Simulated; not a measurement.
# MoS2 monolayer (2H): phonon inputs changed, part 2 of 2

Wanted: the effect of changed and faulty phonon settings on MoS2 monolayer (2H).

DFT PBEsol, scalar-relativistic, plane waves, PAW.

So far, highest frequency on the path or at a solved wavevector (cm⁻¹): step 2 (the dispersion) 472.

### 3. Test: a typed displacement of 0.03 Å

The change under test: a typed displacement of 0.03 Å. A short step drowns in force noise and a long one picks up anharmonic terms. Against the base run the input also has finite displacements, to which this key belongs, in place of linear response, in a 2×2×1 supercell and no Raman tensors.

Contents of input.yaml:

```yaml
crystal:
  lattice:
    - [3.1404959699, 0.0, 0.0]
    - [-1.5702479849, 2.7197492904, 0.0]
    - [0.0, 0.0, 30.0]
  atoms:
    - { symbol: Mo, position: [0.3333333333, 0.6666666667, 0.3333333333] }
    - { symbol: S, position: [0.6666666667, 0.3333333333, 0.3852798274] }
    - { symbol: S, position: [0.6666666667, 0.3333333333, 0.2813868392] }
  periodic: [true, true, false]
kpoints:
  mp_grid: { grid: [12, 12, 1] }
hamiltonian:
  xc: pbesol
scf:
  occupations: { method: fixed }
output:
  eigenvalues: true
phonons:
  method: fd
  dielectric: true
  supercell: [2, 2, 1]
  temperatures: { t_max: 1000, t_step: 50 }
  qpath:
    path:
      - [0.0, 0.0, 0.0]
      - [0.5, 0.0, 0.0]
      - [0.33333333, 0.33333333, 0.0]
      - [0.0, 0.0, 0.0]
    npoints: 10
  isolated: true
  amplitude: 0.03
```

The run is started by

```
$ dft run input.yaml --threads 8 --pin off --max-ram 14336MiB --backend cpu --events-out ev --progress --plain --runs-dir out
```

Numbers of over 12 decimals in the logs are rounded to 6 here.

Log:

```text
[...]
Crystal: 12 atoms, lattice volume = 1024.963 Å³
Basis set: ecut = 420 eV, 20069 PW (Γ), exchange–correlation on 90×90×432 points (8 copies of the dense FFT grid, shifted against one another)
Bands: 64, of which v1, the nominal top of the filled ones, is band 52 counted from 1 (51 counted from 0)
Symmetry: 48 space group operations
k-points: 7 of 36 (time reversal used)
[...]
SCF iter   1: F=—  HF=-26680.568697 eV  |F-HF|=—  |Δ(HF+E_count)|=         —  Δρ=6.00e-8  dr2=6.69e-11  ethr=9.62e-12  ⟨swp⟩=3.0  Hψ=986  notcnv=0
[...]
SCF iter   2: F=-26680.568697 eV  HF=-26680.568697 eV  |F-HF|=6.55e-11  |Δ(HF+E_count)|=  3.38e-10  Δρ=4.49e-8  dr2=2.90e-11  ethr=1.00e-12  ⟨swp⟩=6.0  Hψ=1712  notcnv=0
SCF 1 converged in 2 iterations: F = -26680.568697 eV  dr2 = 2.90e-11
[...]
Crystal: 3 atoms, lattice volume = 256.241 Å³
Basis set: ecut = 420 eV, 4961 PW (Γ), exchange–correlation on 48×48×432 points (8 copies of the dense FFT grid, shifted against one another)
Bands: 17, of which v1, the nominal top of the filled ones, is band 13 counted from 1 (12 counted from 0)
Symmetry: 12 space group operations
k-points: 43 of 144 (irreducible under 2 space group operations, time reversal used)
[...]
iter 1 solved again at ethr=4.10e-7 eV; its pass at ethr=3.10e-3 eV (dr2=1.07e-4 eV) is discarded
SCF iter   1: F=—  HF=-6670.142178 eV  |F-HF|=—  |Δ(HF+E_count)|=         —  Δρ=1.24e-6  dr2=2.00e-9  ethr=4.10e-7  ⟨swp⟩=5.5  Hψ=8397  notcnv=0  defer=86
eigensolver tolerance schedule: the retry pair's looser diagonalisation over-reported the residual by 53372.33 of it (diagonalisation noise at an unbounded share of the residual, at the tolerance the schedule requests for it); recorded, not acted on — ethr = c·dr2/N_el stays at c = 1.0e-1
[...]
SCF iter   2: F=—  HF=-6670.142174 eV  |F-HF|=—  |Δ(HF+E_count)|=   3.91e-6  Δρ=1.03e-6  dr2=7.68e-9  ethr=7.68e-12  ⟨swp⟩=7.5  Hψ=3629  notcnv=0  defer=86
[...]
SCF iter   5: F=-6670.142174 eV  HF=-6670.142174 eV  |F-HF|=9.09e-11  |Δ(HF+E_count)|=    0.00e0  Δρ=2.65e-7  dr2=9.87e-11  ethr=1.00e-12  ⟨swp⟩=11.9  Hψ=4208  notcnv=0
SCF 2 converged in 5 iterations: F = -6670.142174 eV  dr2 = 9.87e-11
[...]
Bands: 14, of which v1, the nominal top of the filled ones, is band 13 counted from 1 (12 counted from 0)
k-points: 56
[...]
Eigensolver: Dense (56 Hₖ)
SCF iter   1: F=—  HF=-6670.135744 eV  |F-HF|=—  |Δ(HF+E_count)|=         —  Δρ=8.61e-5  dr2=3.71e-6  ethr=1.00e-1
[...]
SCF iter   4: F=-6670.135746 eV  HF=-6670.135746 eV  |F-HF|=5.74e-10  |Δ(HF+E_count)|=   1.23e-6  Δρ=2.33e-6  dr2=6.13e-9  ethr=3.91e-9
SCF 1 converged in 4 iterations: F = -6670.135746 eV  dr2 = 6.13e-9
[...]
Symmetry: 1 space group operations
k-points: 20 of 36 (time reversal used)
[...]
SCF iter  13: F=-26680.556611 eV  HF=-26680.556611 eV  |F-HF|=9.09e-11  |Δ(HF+E_count)|=  6.91e-11  Δρ=5.72e-8  dr2=9.42e-11  ethr=1.00e-12  ⟨swp⟩=7.5  Hψ=6284  notcnv=0
SCF 2 converged in 13 iterations: F = -26680.556611 eV  dr2 = 9.42e-11
Symmetry: 2 space group operations
k-points: 13 of 36 (time reversal used)
[...]
SCF iter  13: F=-26680.562789 eV  HF=-26680.562789 eV  |F-HF|=2.87e-10  |Δ(HF+E_count)|=  7.28e-11  Δρ=5.87e-8  dr2=9.16e-11  ethr=1.00e-12  ⟨swp⟩=6.0  Hψ=3293  notcnv=0
SCF 3 converged in 13 iterations: F = -26680.562789 eV  dr2 = 9.16e-11
[...]
SCF iter   8: F=-26680.563010 eV  HF=-26680.563010 eV  |F-HF|=2.55e-11  |Δ(HF+E_count)|=  1.82e-11  Δρ=7.19e-8  dr2=8.47e-11  ethr=1.00e-12  ⟨swp⟩=5.9  Hψ=4621  notcnv=0
SCF 4 converged in 8 iterations: F = -26680.563010 eV  dr2 = 8.47e-11
[...]
SCF converged after 2 iterations
Free energy (F): -26680.568697 eV
[...]
Internal energy: -26680.568697 eV  (E = F + TS)
E sigma→0 (E₀):  -26680.568697 eV
Fermi energy:    -5.968596 eV
[...]
--- Forces (eV/Å), atoms counted from 1 ---
  atom   1  Mo    -0.00000000     0.00000000    -0.00000000
  atom   2  S      0.00000000     0.00000000    -0.00005052
  atom   3  S     -0.00000000     0.00000000     0.00005052
  atom   4  Mo    -0.00000000     0.00000000    -0.00000000
  atom   5  S      0.00000000     0.00000000    -0.00005052
  atom   6  S     -0.00000000     0.00000000     0.00005052
  atom   7  Mo     0.00000000     0.00000000    -0.00000000
  atom   8  S      0.00000000     0.00000000    -0.00005052
  atom   9  S      0.00000000     0.00000000     0.00005052
  atom  10  Mo    -0.00000000     0.00000000    -0.00000000
  atom  11  S      0.00000000     0.00000000    -0.00005052
  atom  12  S     -0.00000000     0.00000000     0.00005052
  max |Σ_I F_I| component: 3.68e-16 eV/Å
--- Band table (eV; the first three rows and the last of 7) ---
  k-point 0: bands = [... 48 lower, -6.6206, -6.6206, -6.6206, -6.0406, -3.5623, -3.5623, -3.5623, -3.0715, ... 8 higher]
  k-point 1: bands = [... 48 lower, -6.8016, -6.4543, -6.4543, -6.0835, -3.6063, -3.5635, -3.5635, -3.2453, ... 8 higher]
  k-point 2: bands = [... 48 lower, -6.9946, -6.4549, -6.4549, -6.3011, -3.6412, -3.6412, -3.6283, -3.6042, ... 8 higher]
  k-point 6: bands = [... 48 lower, -6.7734, -6.7734, -6.7734, -5.9686, -4.1621, -4.0094, -4.0094, -4.0094, ... 8 higher]
--- Phonons: 3 displaced members + reference (amplitude 0.03 Å, Σ member SCF iterations 34) ---
  symmetry images taken by strict's conditions (phonons.symmetry_images: auto; settled by no image being taken that strict refuses)
  ASR residual: 5.780e-3 → 0.000e0 eV/Å²; symmetrization residual: 2.116e-3 eV/Å²
  largest component of a force at the reference: 5.1e-5 eV/Å
  ASR residual per site (eV/Å²): 5.78e-3 2.87e-3 2.87e-3
  Γ frequencies (cm⁻¹): 0.00 0.00 0.00 285.68 285.68 386.47 386.47 406.82 472.35
  Unit cell's response to a homogeneous field: 3 representative field directions (Σ response iterations 15)
  ε∞ (high-frequency dielectric tensor):
        3.833206     0.000000    -0.000000
       -0.000000     3.833206    -0.000000
       -0.000000    -0.000000     1.170104
[...]
6.763782     0.000000    -0.000000
       -0.000000     6.763782    -0.000000
       -0.000000    -0.000000     0.406094
[...]
Born effective charges Z* (e; rows j = field, columns β = displacement):
    site 0:
        -1.13173   -0.00000    0.00000
        -0.00000   -1.13173   -0.00000
         0.00000   -0.00000   -0.08099
    site 1:
         0.56586    0.00000   -0.00000
        -0.00000    0.56586   -0.00000
        -0.00000   -0.00000    0.04050
    site 2:
         0.56586    0.00000    0.00000
         0.00000    0.56586    0.00000
        -0.00000    0.00000    0.04050
  Z* charge neutrality: 7.969e-4 e pre-enforcement
  solved inside a basis spanned on the 12×12×1 k-mesh, on 14×14×1 k-points transformed towards the longest dipole: ε∞ is read to err by 1.2e-2, Z* by 1.5e-2 e; Z* is corrected for what the basis lacks
  optical modes at Γ without the LO–TO term, one row a degenerate level:
      ω (cm⁻¹)  modes    IR ((D/Å)²/amu)
        285.68      2             0.0000
        386.47      2             1.5376
        406.82      1             0.0000
        472.35      1             0.0039
[...]
```

It took 63 s on 8 threads of Arm Neoverse V2, shared host; peak memory 3.1 GiB.

This step gave:

| Item | Value |
| --- | --- |
| atoms in the supercell | 12 |
| sum-rule residual before enforcement | 0.005780 eV/Å² |
| miss of the charge sum rule | 7.97e-4 e |
| estimated error of the dielectric tensor | 0.01194 |
| estimated error of the Born charges | 0.01488 e |
| highest frequency on the path or at a solved wavevector | 472.3 cm⁻¹ |
| mean frequency | 294.5 cm⁻¹ |
| highest optical mode at the zone centre (no LO-TO term) | 472.4 cm⁻¹ |

Without the LO-TO term. Patterns of degenerate modes are one choice out of their space. The modes at Γ (shares of kinetic energy by element, %):

| mode | frequency (cm⁻¹) | symmetry | Mo % | S % |
| --- | --- | --- | --- | --- |
| 1 | 0.0 | acoustic | 60 | 40 |
| 2 | 0.0 | acoustic | 60 | 40 |
| 3 | 0.0 | acoustic | 60 | 40 |
| 4 | 285.7 | E'' | 0 | 100 |
| 5 | 285.7 | E'' | 0 | 100 |
| 6 | 386.5 | E' | 40 | 60 |
| 7 | 386.5 | E' | 40 | 60 |
| 8 | 406.8 | A1' | 0 | 100 |
| 9 | 472.4 | A2'' | 40 | 60 |

Displacements in mode 5 (285.7 cm⁻¹), the largest set to 1:
```
Mo1  0.00  0.00  0.00
S2   1.00 -0.10  0.00
S3  -1.00  0.10  0.00
```

Displacements in mode 9 (472.4 cm⁻¹), the largest set to 1:
```
Mo1  0.00  0.00  0.67
S2   0.00  0.00 -1.00
S3   0.00  0.00 -1.00
```

With finite displacements and a typed displacement of 0.03 Å in place of linear response, the modes at Γ move by up to 0.1 cm⁻¹.

### 4. Test: cold smearing 0.2 eV

The change under test: cold smearing 0.2 eV. Smearing changes how the states near the Fermi level or the gap screen a displacement. Against the base run the input also has a 2×2×1 q mesh and no Raman tensors.

input.yaml: that of step 3 with these lines changed.

```diff
@@ -15,3 +15,3 @@
 scf:
-  occupations: { method: fixed }
+  occupations: { method: cold, width: 0.2 }
 output:
@@ -19,5 +19,5 @@
 phonons:
-  method: fd
+  method: dfpt
   dielectric: true
-  supercell: [2, 2, 1]
+  qmesh: [2, 2, 1]
   temperatures: { t_max: 1000, t_step: 50 }
@@ -31,2 +31 @@
   isolated: true
-  amplitude: 0.03
```

Log:

```text
[...]
Crystal: 3 atoms, lattice volume = 256.241 Å³
Basis set: ecut = 420 eV, 4961 PW (Γ), exchange–correlation on 48×48×432 points (8 copies of the dense FFT grid, shifted against one another)
Bands: 17, of which v1, the nominal top of the filled ones, is band 13 counted from 1 (12 counted from 0)
Symmetry: 12 space group operations
k-points: 43 of 144 (irreducible under 2 space group operations, time reversal used)
[...]
SCF iter   1: F=—  HF=-6670.138956 eV  |F-HF|=—  |Δ(HF+E_count)|=         —  Δρ=3.34e-3  dr2=3.77e-2  ethr=1.77e-3  ⟨swp⟩=13.6  Hψ=7211  notcnv=0
[...]
SCF iter   9: F=-6670.142174 eV  HF=-6670.142174 eV  |F-HF|=2.86e-10  |Δ(HF+E_count)|=   5.01e-9  S|Δr|=    0.00e0  Δρ=9.50e-8  dr2=2.78e-11  ethr=1.00e-12  ⟨swp⟩=16.4  Hψ=7213  notcnv=0
SCF 1 converged in 9 iterations: F = -6670.142174 eV  dr2 = 2.78e-11
[...]
Bands: 14, of which v1, the nominal top of the filled ones, is band 13 counted from 1 (12 counted from 0)
k-points: 56
[...]
Eigensolver: Dense (56 Hₖ)
SCF iter   1: F=—  HF=-6670.135744 eV  |F-HF|=—  |Δ(HF+E_count)|=         —  Δρ=8.62e-5  dr2=3.71e-6  ethr=1.00e-1
[...]
SCF iter   4: F=-6670.135746 eV  HF=-6670.135746 eV  |F-HF|=4.89e-10  |Δ(HF+E_count)|=   1.32e-6  S|Δr|=  1.16e-12  Δρ=2.34e-6  dr2=6.05e-9  ethr=3.98e-9
SCF 1 converged in 4 iterations: F = -6670.135746 eV  dr2 = 6.05e-9
[...]
NSCF: frozen V_eff on 19 k-points
[...]
SCF converged after 9 iterations
Stability not checked: this state was not tested for a lower state beside it, because cold or Methfessel-Paxton smearing, or corrected tetrahedra, fill the levels in a way that the test cannot read (fill_not_monotonic; see scf.lower_state_search)
Free energy (F): -6670.142174 eV
F+E_penalty+E_count: -6670.142174 eV  (lagrangian_ev)
[...]
Internal energy: -6670.142174 eV  (E = F + TS)
E sigma→0 (E₀):  -6670.142174 eV
Fermi energy:    -4.927169 eV
Step filling:    the computed levels leave a gap of 1.8065 eV = 9.0 smearing widths at the electron count; against every level under it full and every level over it empty, smearing changes F+E_penalty+E_count by +7.67e-12 meV and its σ→0 estimate by -1.48e-9 meV
[...]
--- Band table (eV; the first three rows and the last of 43) ---
  k-point 0: bands = [... 9 lower, -7.8161, -7.4269, -7.4269, -6.0406, -3.0715, -3.0715, -2.7949, -2.7949]
  k-point 1: bands = [... 9 lower, -8.2929, -7.5998, -7.1150, -6.0835, -3.2189, -3.1069, -2.9204, -2.8818]
  k-point 2: bands = [... 9 lower, -8.1509, -8.0052, -7.0303, -6.3011, -3.6042, -3.2856, -3.2093, -2.4506]
  k-point 42: bands = [... 9 lower, -9.2861, -8.9547, -7.5992, -6.4850, -3.6960, -2.9767, -2.8226, -1.1739]
[...]
ASR residual: 1.716e-5 → 0.000e0 eV/Å²; symmetrization residual: 3.053e-5 eV/Å²
  ASR residual per site (eV/Å²): 1.72e-5 1.31e-5 1.31e-5
  Γ frequencies (cm⁻¹): 0.00 0.00 0.00 285.69 285.69 386.45 386.45 406.71 472.22
  ε∞ (high-frequency dielectric tensor):
        3.833206     0.000000    -0.000000
       -0.000000     3.833206    -0.000000
       -0.000000    -0.000000     1.170104
[...]
6.763781     0.000000    -0.000000
       -0.000000     6.763781    -0.000000
       -0.000000    -0.000000     0.406094
[...]
Born effective charges Z* (e; rows j = field, columns β = displacement):
    site 0:
        -1.13173   -0.00000    0.00000
         0.00000   -1.13173   -0.00000
         0.00000   -0.00000   -0.08099
    site 1:
         0.56586    0.00000   -0.00000
        -0.00000    0.56586   -0.00000
        -0.00000   -0.00000    0.04050
    site 2:
         0.56586    0.00000    0.00000
         0.00000    0.56586    0.00000
        -0.00000    0.00000    0.04050
  Z* charge neutrality: 7.968e-4 e pre-enforcement
[...]
optical modes at Γ without the LO–TO term, one row a degenerate level:
      ω (cm⁻¹)  modes    IR ((D/Å)²/amu)
        285.69      2             0.0000
        386.45      2             1.5376
        406.71      1             0.0000
        472.22      1             0.0039
--- Phonons (arbitrary-q DFPT): 2 irreducible q on the 2×2×1 mesh ---
[...]
interpolated dispersion: 31 rows × 9 modes
[...]
```

Elapsed: 53 s, on 8 threads; peak memory 1.3 GiB; 6.4 min of CPU time.

This step gave:

```
sum-rule residual before enforcement                    : 1.72e-5 eV/Å²
highest frequency on the path or at a solved wavevector : 472.2 cm⁻¹
mean frequency                                          : 294.4 cm⁻¹
highest optical mode at the zone centre (no LO-TO term) : 472.2 cm⁻¹
lowest mode on the q mesh (acoustic modes at Γ apart)   : 156.5 cm⁻¹
```

Frequencies (cm⁻¹) solved at each irreducible wavevector; negative means imaginary. Frequencies by wavevector, by row:

| q in reciprocal lattice units | star | mode 1 | mode 2 | mode 3 | mode 4 | mode 5 | mode 6 | mode 7 | mode 8 | mode 9 |
| --- | --- | --- | --- | --- | --- | --- | --- | --- | --- | --- |
| 0 0 0 | 1 | 0 | 0 | 0 | 285.7 | 285.7 | 386.4 | 386.4 | 406.7 | 472.2 |
| 0 -0.5 0 | 3 | 156.5 | 171.9 | 235.9 | 307 | 334.4 | 353.6 | 368 | 388.5 | 409.7 |

Without the LO-TO term. Patterns of degenerate modes are one choice out of their space. Modes at Γ, with each element's share of the kinetic energy:

| mode | frequency (cm⁻¹) | symmetry | Mo % | S % |
| --- | --- | --- | --- | --- |
| 1 | 0.0 | acoustic | 60 | 40 |
| 2 | 0.0 | acoustic | 60 | 40 |
| 3 | 0.0 | acoustic | 60 | 40 |
| 4 | 285.7 | E'' | 0 | 100 |
| 5 | 285.7 | E'' | 0 | 100 |
| 6 | 386.4 | E' | 40 | 60 |
| 7 | 386.4 | E' | 40 | 60 |
| 8 | 406.7 | A1' | 0 | 100 |
| 9 | 472.2 | A2'' | 40 | 60 |

With cold smearing 0.2 eV the modes at Γ move by less than 0.1 cm⁻¹. The gap is many times the width, so the smearing changes the occupations by next to nothing.

### 5. Test: a key typed from memory

The change under test: a key typed from memory. Against the base run the input also has no Raman tensors, no q mesh and a cap on SCF iterations.

input.yaml, the sections that differ from step 4:

```yaml
scf:
  occupations: { method: fixed }
  max_iter: 100
phonons:
  method: dfpt
  dielectric: true
  qgrid: [2, 2, 2]
# crystal, kpoints, hamiltonian, output: as in step 4
```

Log:

```text
Error: YAML parse error: error: line 23 column 3: unknown field `qgrid`, expected one of method, supercell, amplitude, qpath, qmesh, interpolated_qmesh, qpoints, eigenvectors, temperatures, dr2_threshold, exx_dynamical_matrix_threshold, symmetry_images, mixed_precision, dielectric, raman, dynamical_quadrupoles, non_analytic_term, field_mesh, carrier_screening, isolated, response_accuracy, lo_to_directions, rigid_moti [...]
  --> <input>:23:3
   |
21 |   method: dfpt
22 |   dielectric: true
23 |   qgrid: [2, 2, 2]
   |   ^ unknown field `qgrid`, expected one of method, supercell, amplitude, qpath, qmesh, interpolated_qmesh, qpoints, eigenvectors, temperatures, dr2_threshold, exx_dynamical_matrix_threshold, symmetry_images, mixed_precision, dielectric, raman, dynamical_quadrupoles, non_analytic_term, field_mesh, carrier_screening, isolated, response_accuracy, lo_to_directions, rigid_motions, displaced_sites, displacement_patterns, masses, electron_phonon_deformation_potentials, third_order, lattice_thermal_conductivity, electrical_resistivity, superconductivity, electron_phonon_force_constants, electron_occupations, carrier_mobility, self_consistent, thermal_expansion, commensurate_couplings
```

Run time: 0.01 s. Hardware: 8 threads; peak memory 0.08 GiB.

The program refused the input before any cycle.

The program's message: “Error: YAML parse error: error: line 23 column 3: unknown field `qgrid`, expected one of method, supercell, amplitude, qpath, qmesh, interpolated_qmesh, qpoints, eigenvectors, temperatures, dr2_thresh …”

A key was misspelt on purpose.

### 6. Outcome

```yaml
highest_optical_mode_at_the_zone_centre_no_lo_to_term_base: 472 cm⁻¹
lowest_optical_zone_centre_mode_base: 286 cm⁻¹
highest_optical_mode_at_the_zone_centre_no_lo_to_term_a_typed_displacement_of_0p03_a: 472 cm⁻¹
lowest_optical_zone_centre_mode_a_typed_displacement_of_0p03_a: 286 cm⁻¹
highest_optical_mode_at_the_zone_centre_no_lo_to_term_cold_smearing_0p2_ev: 472 cm⁻¹
lowest_optical_zone_centre_mode_cold_smearing_0p2_ev: 286 cm⁻¹
```

In words: With finite displacements and a typed displacement of 0.03 Å in place of linear response, the modes at Γ move by up to 0.1 cm⁻¹. With cold smearing 0.2 eV the modes at Γ move by less than 0.1 cm⁻¹. The gap is many times the width, so the smearing changes the occupations by next to nothing. With a key typed from memory the run was refused at the start: a misspelt key. In a sheet or slab the interpolated bending branch near Γ is rough, since the rotational sum rule isn't imposed. Dielectric tensors refer to the cell with its vacuum. The program warns that the interpolation holds no quadrupole term, so branches close to Γ can be off in this crystal. The starting cell was built on a prototype and not taken from a measurement. These are harmonic frequencies at zero temperature: anharmonic shifts, linewidths and thermal expansion are left out.

[Logs are printed without paths, hosts, clocks, repeated set-up lines and the standing remarks that a program may print on its own settings, such as how far it seeks lower states.]

[Hosts, paths, dates, database ids (printed as entryN), source tags and the programs' standing remarks are cut or masked in the printed files.]
